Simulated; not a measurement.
# Splitting and covalency of the σ-bonded e_g levels at the R point of cubic RbVF₃

In a cubic perovskite fluoride the metal e_g orbitals point straight at the anions. Their mixing with anion p orbitals sets the height and width of the antibonding band, and with them the ligand-field splitting and part of the magnetic exchange. The estimate here is for a model cell of RbVF₃, not necessarily a known phase, relaxed without spin polarisation. A real V²⁺ ion, with three d electrons, would be expected to carry a moment, so the levels are those of the unpolarised model only.

| quantity | symbol | value | unit | origin |
| --- | --- | --- | --- | --- |
| metal-anion distance | d | 2.003 | Å | from the cell |
| on-site level of the e_g orbitals, from the Fermi level | ε_d | 0.5192 | eV | computed [1] |
| on-site level of the anion p orbital along the bond | ε_pσ | −8.482 | eV | computed [1] |
| size of the hopping z² to p_z along z | ∣V_pdσ∣ | 1.956 | eV | computed [1] |
| size of the hopping t₂g to p across the bond | ∣V_pdπ∣ | 1.055 | eV | computed [1] |
| size of the hopping between bond-directed p orbitals of neighbouring anions | t_pp | 0.3039 | eV | computed [1] |

[1] Computed: unnamed code, constrained RPA on LDA, plane waves, PAW.

The hoppings and on-site levels belong to localised orbitals built on LDA bands. All energies are counted from the Fermi level.

## The coupling of d to p

The starting point is the one-electron equation Hψ = Eψ in an orthonormal basis of V d and F p orbitals, with hopping between nearest neighbours only. The cube edge is a = 2d.

The z² orbital couples to p_z on the z axis with V_pdσ, and to p_x and p_y on their own axes with −V_pdσ/2. Since p is odd, the two anions on one axis enter with opposite signs:

V_pdσ (e^{ika/2} − e^{−ika/2}) = 2i V_pdσ sin(ka/2)

At Γ every sine is zero, so d and p decouple and the e_g level is ε_d. At R, where k = (π/a)(1, 1, 1), every sine is one. The squared coupling of z² is then

4V_pdσ² (1 + ¼ + ¼) = 6V_pdσ²

The x²−y² orbital couples with ±(√3/2)V_pdσ along x and y, which gives 4V_pdσ²(¾ + ¾), the same value, as cubic symmetry requires.

## The p level at R

A p_x orbital on the x axis has four neighbouring anions carrying p_y. The hopping is +t_pp when the displacement has x and y components of equal sign, and −t_pp otherwise. The sum is

2t_pp {cos[(k_x + k_y)a/2] − cos[(k_x − k_y)a/2]} = −4t_pp sin(k_x a/2) sin(k_y a/2)

At R each pair of the three bond-directed Bloch states is therefore coupled by −4t_pp. The combination (1, 1, 1), of a₁g symmetry, drops by 8t_pp. The pair orthogonal to it, including (−1, −1, 2), has e_g symmetry and rises by 4t_pp:

ε_p′ = ε_pσ + 4t_pp = −8.482 + 4 × 0.3039 = −7.266 eV

## The two levels

Each e_g orbital now meets one p combination, and the secular equation is

(ε_d − E)(ε_p′ − E) = 6V_pdσ²

With δ = (ε_d − ε_p′)/2 its roots are

E± = (ε_d + ε_p′)/2 ± ρ, ρ = √(δ² + 6V_pdσ²)

The numbers are

δ = [0.5192 − (−7.266)]/2 = 3.893 eV

ρ = √(3.893² + 6 × 1.956²) = 6.173 eV

E₊ = (0.5192 − 7.266)/2 + 6.173 = 2.800 eV

E₋ = (0.5192 − 7.266)/2 − 6.173 = −9.546 eV

E₊ − E₋ = 2 × 6.173 = 12.35 eV

Much of this splitting is the distance 2δ that the levels would have without hybridisation.

For the upper state, the first row of the secular problem gives the ratio of p to d weight as (ρ − δ)²/(6V_pdσ²) = (ρ − δ)/(ρ + δ). Hence

w_d = ½(1 + δ/ρ) = ½(1 + 3.893/6.173) = 0.815

The antibonding state is mainly vanadium d, with a little under a fifth of its weight on fluorine. The rise of the band from Γ to R is

W = E₊ − ε_d = 2.800 − 0.5192 = 2.281 eV

## Scaling with bond length

In the muffin-tin-orbital picture, the tail of an orbital between the atoms obeys Laplace's equation. A p tail is a derivative of 1/r. Around a metal atom at distance d along z, with local coordinates x, y, ζ and s² = x² + y² + ζ², the part of each tail with d symmetry is

z/r³ → (3/d⁴) · ½(3ζ² − s²)

x/r³ → −(√3/d⁴) · √3 xζ

The functions after the dots are equally normalised z² and xz harmonics. With amplitudes C_p and C_d for the two orbitals, V_pd ∝ C_p C_d/d⁴. The same expansion, stopped one order earlier, gives V_pp ∝ C_p²/d³.

Harrison's further step is to let p–p coupling follow the free-electron energy, which varies as 1/d². This requires C_p ∝ d^{1/2}, and with C_d fixed

V_pd ∝ d^{1/2}/d⁴ = d^{−7/2}

For compact fluorine orbitals the free-electron step is doubtful; a fixed C_p would give d⁻⁴. With the exponent 7/2, a bond shorter by 1% raises the hopping by about 3.5% and the splitting by about 0.3 eV at fixed on-site levels.

The expansion also predicts a σ to π ratio of √3, about 1.7. The computed hoppings give

∣V_pdσ/V_pdπ∣ = 1.956/1.055 = 1.85

This supports the angular part of the argument but does not test the exponent.

| step | symbol | value | unit |
| --- | --- | --- | --- |
| level of the e_g combination of p orbitals at R | ε_p' | −7.266 | eV |
| half the difference of the levels | δ | 3.893 | eV |
| half the splitting | ρ | 6.173 | eV |
| antibonding level | E_+ | 2.800 | eV |
| bonding level | E_- | −9.546 | eV |
| splitting | E_+ - E_- | 12.35 | eV |
| d weight of the antibonding state | w_d | 0.815 | – |
| width of the σ* band from Γ, where it sits at ε_d, to R | W_σ^* | 2.281 | eV |
| ratio of σ to π hopping | ∣V_pdσ/V_pdπ∣ | 1.85 | – |

## A correction for fluorine 2s

The basis leaves out F 2s, which also couples to e_g. Because s is even, its Bloch sums carry 2cos(ka/2). With hopping V_s and a level Δ_s below the d level, second-order perturbation theory pushes e_g up by 6V_s²/Δ_s at Γ, by nothing at R, and by 3V_s²/Δ_s on average over the zone. The on-site level ε_d is such an average. The d level should therefore lie above ε_d at Γ, and below it at R, by

s = 3V_s²/Δ_s

Taking V_s as roughly 2 eV, similar to V_pdσ, and Δ_s as roughly 30 eV gives s ≈ 3 × 4/30 = 0.4 eV. Both inputs are rough assumptions, but the sign follows from symmetry.

At R the shift reaches each level in proportion to its d weight. E₊ falls by about 0.8 × 0.4 ≈ 0.3 eV and E₋ by about 0.1 eV, so the splitting shrinks by about 0.2 eV. The rise from Γ to R loses 0.3 eV at its top and 0.4 eV at its foot, about 0.7 eV in all.

## Committed values

- Antibonding e_g level at R: **2.5 ± 0.4 eV**
- Bonding e_g level at R: **−9.6 ± 0.4 eV**
- Splitting at R: **12 ± 0.6 eV**
- Antibonding level at R less the e_g level at Γ: **1.6 ± 0.6 eV**

The error bars have two main sources. The 2s shift could be wrong by half, which matters most for the last value. Hops beyond nearest neighbours could act like a change of 0.1 eV in V_pdσ, moving each level at R by about 0.2 eV in opposite directions and the splitting by about 0.4 eV; longer p–p hops could add a similar shift to the bonding level.

Since the inputs come from LDA bands, a comparison with directly solved Kohn–Sham levels will test the reduction to a few orbitals and short hops, not LDA itself.

## Two bars missed

| quantity | estimate | reference | unit | estimate less reference |
| --- | --- | --- | --- | --- |
| antibonding e_g level at R, against the Kohn-Sham level solved directly | 2.800 | 2.988 (a) | eV | −0.19 |
| bonding e_g level at R | −9.546 | −9.570 (a) | eV | +0.024 |
| splitting | 12.35 | 12.56 (a) | eV | −0.21 (−1.7 %) |
| antibonding level at R less the e_g level at Γ | 2.281 | 2.383 (a) | eV | −0.10 (−4.3 %) |

(a) Full calculation, as in [1].

The estimates in the table are the worked values, not the committed ones. Two of the four committed values fail. The antibonding level, 2.5 ± 0.4 eV, is about 0.5 eV too low, and the rise from Γ to R, 1.6 ± 0.6 eV, is about 0.8 eV too small. The bonding level holds, and the splitting holds only just.

The fluorine 2s correction caused both failures; without it both values would have held. It put the e_g level at Γ 0.4 eV above ε_d, but the reference has it at 2.988 − 2.383, or about 0.6 eV, only 0.09 eV above. I guessed the size of the shift and left out direct d–d hopping, which varies over the zone in the same way. That hopping adds about 3V_ddσ at Γ, if its small δ part is neglected, so a V_ddσ of roughly −0.1 eV would cancel most of the shift. This cause is conjectured; too large a guess for V_s would do the same.

The uncorrected model has smaller errors, but its bonding level is right partly by cancellation. The sum of the two levels at R doesn't depend on their coupling, and the reference sum is nearly 0.2 eV higher. If d–d hopping is mainly between nearest metal atoms, the 0.09 eV rise at Γ becomes an equal fall at R, so the p level must lie about 0.25 eV higher than assumed. Hopping between p orbitals on parallel bonds can do this. It would lift E₋ by about 0.2 eV, and longer p–d hops, acting like 0.1 eV more in V_pdσ, would push it back down and raise E₊. This division fits the three reference levels but isn't tested by them. The d weight stays near 0.8.

## Where the formula holds

The two-level formula holds for any ratio of hopping to level distance, but only in the cubic crystal with weakly correlated electrons. The d⁻⁷ᐟ² law remains untested, since only one bond length was used. That bond length comes from relaxing the cell in LDA with no moment. Cubic RbVF₃ is a known phase, which I left open at the start, and its real bond is expected to be longer: LDA tends to shorten bonds, and forcing the moment to zero usually does the same. The hoppings and the splitting are then too large for the real crystal. If the scaling holds, each 1% missing from the bond adds about 3.5% to V_pd and about 0.3 eV to the splitting at fixed on-site levels. The comparison with the reference can't show this error, because both sides use the same cell.

- **Temperature:** electronic heating is negligible against these energies. Tilts or strong vibrations bend the bonds and mix in π coupling, and a larger cell is then needed.
- **Size:** in films a few cells thick, discrete levels and broken octahedra replace the R-point state.
- **Doping:** light doping mainly moves the Fermi level; heavier doping changes ε_d and the bond length.
- **Coupling:** the σ* band is empty here, so correlation sets in first in the part-filled t₂g bands. These are narrower, since V_pdπ is only about half of V_pdσ, and in a real V²⁺ ion they would hold three electrons with parallel spins. Local moments and spin-split multiplets are therefore expected, and the unpolarised bands should not be read as the excitations of the real material. The full calculation gives a screened repulsion for the d and p bands together. It is smaller than their joint width, and it leaves out the screening by transitions among these bands, so it can't be set against the width of the σ* or t₂g bands alone.

Measured cost of this study's runs, whether or not they are used above (LDA, RbVF3, 5 atoms, k-mesh 6×6×6, cutoff 420 eV), all on 4 threads of Arm Neoverse V2, shared host:

| run | screening k-mesh | wall time |
| --- | --- | --- |
| cell relaxation | – | 4.5 s |
| SCF and constrained RPA | 4×4×4 | 2.6 min |
